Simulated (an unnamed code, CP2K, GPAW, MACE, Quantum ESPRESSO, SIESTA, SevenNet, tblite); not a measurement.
# Quantum ESPRESSO on random packing of Li52Si48 (at. %) (94 atoms): settings compared

How far do other settings of Quantum ESPRESSO move the forces in random packing of Li52Si48 (at. %) (94 atoms)? One run of the same program serves as the yardstick.

Program: Quantum ESPRESSO 7.5. Level of theory: the method is named at each step. Results are calculated unless marked as measured.

## Step 1: The starting structure

The cell holds 94 atoms: 49 Li and 45 Si. Its edges and angles: a = 12.109 Å, b = 12.109 Å, c = 12.109 Å, α = 90.0°, β = 90.0°, γ = 90.0°. 94 atoms (49 Li, 45 Si) packed at random in a cube at 1.5 g/cm³ and pushed apart as soft spheres; a start for melting by ab initio MD, not an equilibrated structure. Then every atom was moved at random, 0.05 Å r.m.s. a Cartesian component.

The yardstick, on the same geometry:

```
method                 : Kohn-Sham DFT, PBE, SSSP efficiency 1.3.0 pseudopotentials, plane waves (Quantum ESPRESSO 7.5); sssp-pbe-1.3.0-efficiency, cutoffs 45/360 Ry, Γ point
r.m.s. force component : 0.979 eV/Å
longest force          : 8.411 eV/Å
pressure               : 2.16 GPa
time                   : 3.1 min on 4 MPI ranks of Arm Neoverse V1, shared host
CPU time               : 12 min
```

## Step 2: PBE, gbrv-1.5, 40/200 Ry

Method: Kohn-Sham DFT, PBE, GBRV 1.5 ultrasoft pseudopotentials, plane waves.

Contents of pw.in:

```
&control
  calculation = 'scf'
  pseudo_dir = './pseudo'
  outdir = './tmp'
  disk_io = 'none'
  tprnfor = .true.
  tstress = .true.
/
&system
  ibrav = 0
  nat = 94
  ntyp = 2
  ecutwfc = 40
  ecutrho = 200
  nosym = .true.
  occupations = 'smearing'
  smearing = 'fd'
  degauss = 0.003675
/
&electrons
  conv_thr = 4.7e-07
  electron_maxstep = 100
  mixing_beta = 0.2
  mixing_mode = 'local-TF'
  diagonalization = 'david'
/
ATOMIC_SPECIES
Li 6.940 Li.upf
Si 28.085 Si.upf
CELL_PARAMETERS angstrom
12.10910 0.00000 0.00000
0.00000 12.10910 0.00000
0.00000 0.00000 12.10910
ATOMIC_POSITIONS crystal
Li 0.50602 0.84111 0.97862
Li 0.81145 0.58231 0.37229
Li 0.54227 0.28813 0.94192
Li 0.07074 0.72936 0.03728
Li 0.42876 0.21769 0.27234
Li 0.56099 0.40688 0.65577
Li 0.46433 0.96132 0.65571
Li 0.99574 0.23137 0.02001
Li 0.27125 0.19712 0.66543
Li 0.04213 0.56186 0.17803
Li 0.04558 0.00084 0.41685
Li 0.78711 0.20501 0.05212
Li 0.67417 0.88870 0.11731
Li 0.95419 0.24741 0.21607
Li 0.57266 0.09622 0.02462
Li 0.12148 0.12670 0.24519
Li 0.43272 0.80230 0.43667
Li 0.33504 0.27733 0.98377
Li 0.87249 0.49282 0.84891
Li 0.76359 0.30596 0.26336
Li 0.84165 0.07845 0.29011
Li 0.69178 0.70371 0.48802
Li 0.34591 0.09642 0.41573
Li 0.45344 0.56773 0.58944
Li 0.27187 0.86926 0.04492
Li 0.33277 0.58980 0.42928
Li 0.86070 0.53744 0.64748
Li 0.78451 0.40565 0.01272
Li 0.24701 0.71892 0.18764
Li 0.29949 0.06735 0.21426
Li 0.06556 0.93409 0.93850
Li 0.02227 0.99305 0.74000
Li 0.91423 0.75612 0.34175
Li 0.40059 0.41659 0.33329
Li 0.06146 0.41718 0.97734
Li 0.88654 0.29203 0.83505
Li 0.88107 0.04859 0.53908
Li 0.23377 0.75742 0.47511
Li 0.61783 0.18377 0.36238
Li 0.64940 0.53385 0.94733
Li 0.69696 0.98079 0.45196
Li 0.75658 0.06530 0.85030
Li 0.43157 0.52128 0.14206
Li 0.32905 0.38846 0.70366
Li 0.67773 0.23690 0.66576
Li 0.90168 0.29692 0.43515
Li 0.66255 0.64293 0.24038
Li 0.15495 0.79917 0.74116
Li 0.74041 0.39950 0.51460
Si 0.15487 0.30900 0.14162
Si 0.43410 0.53869 0.78088
Si 0.58633 0.69259 0.84917
Si 0.08086 0.22365 0.41350
Si 0.95812 0.45971 0.37168
Si 0.58162 0.85456 0.53817
Si 0.46973 0.28469 0.53535
[... 34 atom lines left out ...]
Si 0.01066 0.97072 0.12458
Si 0.13438 0.11652 0.88102
Si 0.14294 0.32477 0.78448
Si 0.28202 0.45124 0.03735
K_POINTS gamma
```

Run with:

```console
$ OMP_NUM_THREADS=1 mpirun -np 4 pw.x -in pw.in > output.txt
```

The log of the run:

```text
Program PWSCF
     gamma-point specific algorithms are used
     one sub-group per band group will be used
     scalapack distributed-memory algorithm (size of sub-group:  2*  2 procs)
     Parallelization info
     sticks:   dense  smooth     PW     G-vecs:    dense   smooth      PW
     Min        2084    1665    415               143088   102324   12804
     Max        2087    1668    420               143094   102326   12806
     Sum        8341    6665   1669               572363   409301   51219
     bravais-lattice index     =            0
     lattice parameter (alat)  =      22.8829  a.u.
     unit-cell volume          =   11982.0795 (a.u.)^3
     number of atoms/cell      =           94
     number of atomic types    =            2
     number of electrons       =       327.00
     number of Kohn-Sham states=          197
     kinetic-energy cutoff     =      40.0000  Ry
     charge density cutoff     =     200.0000  Ry
     scf convergence threshold =      4.7E-07
     mixing beta               =       0.2000
     number of iterations used =            8  local-TF  mixing
     Exchange-correlation= SLA  PW   PBE  PBE
                           (   1   4   3   4   0   0   0)
     crystal axes: (cart. coord. in units of alat)
               a(1) = (   1.000000   0.000000   0.000000 )
               a(2) = (   0.000000   1.000000   0.000000 )
               a(3) = (   0.000000   0.000000   1.000000 )
     reciprocal axes: (cart. coord. in units 2 pi/alat)
               b(1) = (  1.000000  0.000000  0.000000 )
               b(2) = (  0.000000  1.000000  0.000000 )
               b(3) = (  0.000000  0.000000  1.000000 )
     PseudoPot. # 1 for Li:
     Pseudo is Ultrasoft, Zval =  3.0
     PseudoPot. # 2 for Si:
     Pseudo is Ultrasoft + core correction, Zval =  4.0
     atomic species   valence    mass     pseudopotential
     Li                3.00     6.94000     Li( 1.00)
     Si                4.00    28.08500     Si( 1.00)
     No symmetry found
   Cartesian axes
     number of k points=     1  Fermi-Dirac smearing, width (Ry)=  0.0037
                       cart. coord. in units 2pi/alat
        k(    1) = (   0.0000000   0.0000000   0.0000000), wk =   2.0000000
     Dense  grid:   286182 G-vectors     FFT dimensions: ( 108, 108, 108)
     Smooth grid:   204651 G-vectors     FFT dimensions: (  96,  96,  96)
     Initial potential from superposition of free atoms
     starting charge     304.8834, renormalised to     327.0000
     Starting wfcs are  425 randomized atomic wfcs
     Self-consistent Calculation
     iteration #  1     ecut=    40.00 Ry     beta= 0.20
     total energy              =   -1143.24293019 Ry
     estimated scf accuracy    <     103.99431398 Ry
     iteration #  2     ecut=    40.00 Ry     beta= 0.20
     negative rho (up, down):  3.936E-03 0.000E+00
     total energy              =   -1129.37550049 Ry
     estimated scf accuracy    <      75.79288537 Ry
     iteration #  3     ecut=    40.00 Ry     beta= 0.20
     negative rho (up, down):  5.713E-04 0.000E+00
     total energy              =   -1137.84142513 Ry
     estimated scf accuracy    <       3.06001309 Ry
     iteration #  4     ecut=    40.00 Ry     beta= 0.20
     total energy              =   -1138.17878275 Ry
     estimated scf accuracy    <       4.91230069 Ry
     iteration #  5     ecut=    40.00 Ry     beta= 0.20
     total energy              =   -1138.27227885 Ry
     estimated scf accuracy    <       0.85476941 Ry
     iteration #  6     ecut=    40.00 Ry     beta= 0.20
     total energy              =   -1138.20097141 Ry
     estimated scf accuracy    <       0.31205504 Ry
[...]
c_bands:  1 eigenvalues not converged
[...]
total energy              =   -1138.25319475 Ry
[...]
iteration # 16     ecut=    40.00 Ry     beta= 0.20
     total energy              =   -1138.25319806 Ry
     estimated scf accuracy    <       0.00000417 Ry
     iteration # 17     ecut=    40.00 Ry     beta= 0.20
     total energy              =   -1138.25319819 Ry
     estimated scf accuracy    <       0.00000178 Ry
     iteration # 18     ecut=    40.00 Ry     beta= 0.20
     End of self-consistent calculation
          k = 0.0000 0.0000 0.0000 ( 25610 PWs)   bands (ev):
   -43.8196 -43.7188 -43.5900 -43.3955 -43.3249 -43.3164 -43.3131 -43.2761
   -43.2615 -43.1842 -43.1521 -43.0283 -43.0173 -42.9761 -42.9735 -42.9247
   -42.8708 -42.8669 -42.7807 -42.7756 -42.7251 -42.7052 -42.6993 -42.6836
   -42.6194 -42.5740 -42.5603 -42.5102 -42.4995 -42.4709 -42.4435 -42.4327
   -42.3403 -42.3228 -42.2748 -42.2095 -42.1993 -42.1403 -42.1339 -42.1195
   -42.1001 -42.0857 -42.0827 -42.0737 -42.0438 -42.0308 -41.9762 -41.7109
[...]
4.0743   4.1194   4.1657   4.2029   4.2611   4.3621   4.3906   4.4265
     4.4887   4.5506   4.5804   4.6244   4.6618   4.7123   4.7698   4.8280
     4.8339   4.9133   4.9569   5.0103   5.0307   5.1420   5.1669   5.2671
     5.2949   5.3240   5.4027   5.4154   5.5483
     the Fermi energy is     3.8215 ev
!    total energy              =   -1138.25319835 Ry
     estimated scf accuracy    <       0.00000040 Ry
     smearing contrib. (-TS)   =      -0.02360115 Ry
     internal energy E=F+TS    =   -1138.22959720 Ry
     The total energy is F=E-TS. E is the sum of the following terms:
     one-electron contribution =    -420.56505622 Ry
     hartree contribution      =     234.49398386 Ry
     xc contribution           =    -358.28108947 Ry
     ewald contribution        =    -593.87743537 Ry
     convergence has been achieved in  18 iterations
     Forces acting on atoms (cartesian axes, Ry/au):
     atom    1 type  1   force =    -0.02444708    0.00906392   -0.02453830
     atom    2 type  1   force =    -0.00274461    0.00605462    0.01886480
     atom    3 type  1   force =     0.00135684    0.01071892   -0.02488392
     atom    4 type  1   force =    -0.02270837    0.00322304   -0.02323100
     atom    5 type  1   force =     0.00231570    0.00211756   -0.01260388
     atom    6 type  1   force =    -0.00496852    0.01793051    0.02227205
[...]
atom   92 type  2   force =     0.05386428    0.02438362   -0.02569018
     atom   93 type  2   force =    -0.02934970   -0.03787054    0.09929684
     atom   94 type  2   force =    -0.06839358    0.00776692    0.00884734
     Total force =     0.636356     Total SCF correction =     0.001018
     Computing stress (Cartesian axis) and pressure
          total   stress  (Ry/bohr**3)                   (kbar)     P=       21.43
   0.00009521   0.00005976  -0.00001673           14.01        8.79       -2.46
   0.00005976   0.00017887  -0.00001462            8.79       26.31       -2.15
  -0.00001673  -0.00001462   0.00016302           -2.46       -2.15       23.98
     Message from routine punch:
     Nothing written, as per user request (disk_io='none')
```

It took 2 min on 4 MPI ranks of Arm Neoverse V1, shared host; peak memory 2.2 GiB; 8.1 min of CPU time.

Banners, paths, timers and routine set-up lines are dropped from the logs unmarked, and long logs keep their key lines alone; longer cuts are marked.

Numbers from this run, and their distance from the reference:

```
r.m.s. force component                  : 0.9743 eV/Å
r.m.s. difference of force components   : 5.989 meV/Å
longest difference of force vectors     : 47.7 meV/Å
force difference over r.m.s. force      : 0.6117 %
slope of forces against the reference's : 0.9951
correlation of force components         : 1
pressure                                : 2.143 GPa
pressure difference                     : -0.0167 GPa
```

Length of the force difference by element (eV/Å):

| element | atoms | mean | most |
| --- | --- | --- | --- |
| Li | 49 | 0.0014 | 0.0039 |
| Si | 45 | 0.011 | 0.048 |

A closer look about Si60, which bears the longest force: 9 atoms, nearest first, numbered in the order of the input, with positions taken from that point.

| atom | x | y | z | distance (Å) | Fx | Fy | Fz (eV/Å) |
| --- | --- | --- | --- | --- | --- | --- | --- |
| Si60 | 0.00 | 0.00 | 0.00 | 0.00 | -7.01 | 0.27 | 4.55 |
| Si90 | 1.27 | -0.79 | -1.28 | 1.97 | 5.19 | -1.80 | -3.76 |
| Si75 | 1.13 | 1.63 | -0.53 | 2.06 | 2.16 | 3.34 | -1.57 |
| Si52 | -1.52 | -1.16 | 1.28 | 2.31 | 0.23 | -0.33 | -0.13 |
| Si89 | 1.00 | -1.24 | 2.16 | 2.68 | -1.75 | -0.05 | -0.12 |
| Si77 | 2.22 | 0.68 | 1.43 | 2.72 | 0.02 | 1.80 | 0.47 |
| Si71 | -1.49 | 1.95 | 1.20 | 2.73 | -0.18 | -0.05 | -0.82 |
| Si63 | -0.16 | -3.03 | -0.08 | 3.03 | -1.46 | -0.18 | 0.66 |
| Si55 | -1.58 | 0.80 | -2.48 | 3.05 | 0.30 | 0.04 | 1.16 |

Forces lie 0.61 % from the reference's, at 0.66 times its CPU time.

## Step 3: Summary of results

| Item | Value |
| --- | --- |
| force difference from the reference | QE PBE, gbrv-1.5, 40/200 Ry, 0.61 % |
| its CPU time | 8.1 min |

In words: PBE on plane waves or a grid with other potentials, cutoffs or grids differs from the reference by 0.61 % (QE PBE, gbrv-1.5, 40/200 Ry) of the r.m.s. force; this holds the reference's own error, so differences of a few per cent don't tell which side is nearer the exact PBE result. The reference's pressure holds the uncorrected Pulay stress of its 45 Ry basis, so small pressure differences, and their order, may be the reference's own error. The electron count is odd in these runs, and they have no spin polarisation, so the unpaired electron is spread evenly over both spins. The reference's pressure of 2.2 GPa belongs to a cell and atoms that aren't relaxed at this level. The electronic-structure runs sample only Γ, in a cell whose shortest periodic width is 12 Å, which is coarse for a cell with partly filled levels.

[Also dropped from logs without a mark: logging warnings of Python, and SIESTA's first energy breakdown and zero terms.]

[Logs are printed without paths, hosts, clocks, repeated set-up lines and the standing remarks that a program may print on its own settings, such as how far it seeks lower states.]

[Hosts, paths, dates, database ids (printed as entryN), source tags and the programs' standing remarks are cut or masked in the printed files.]
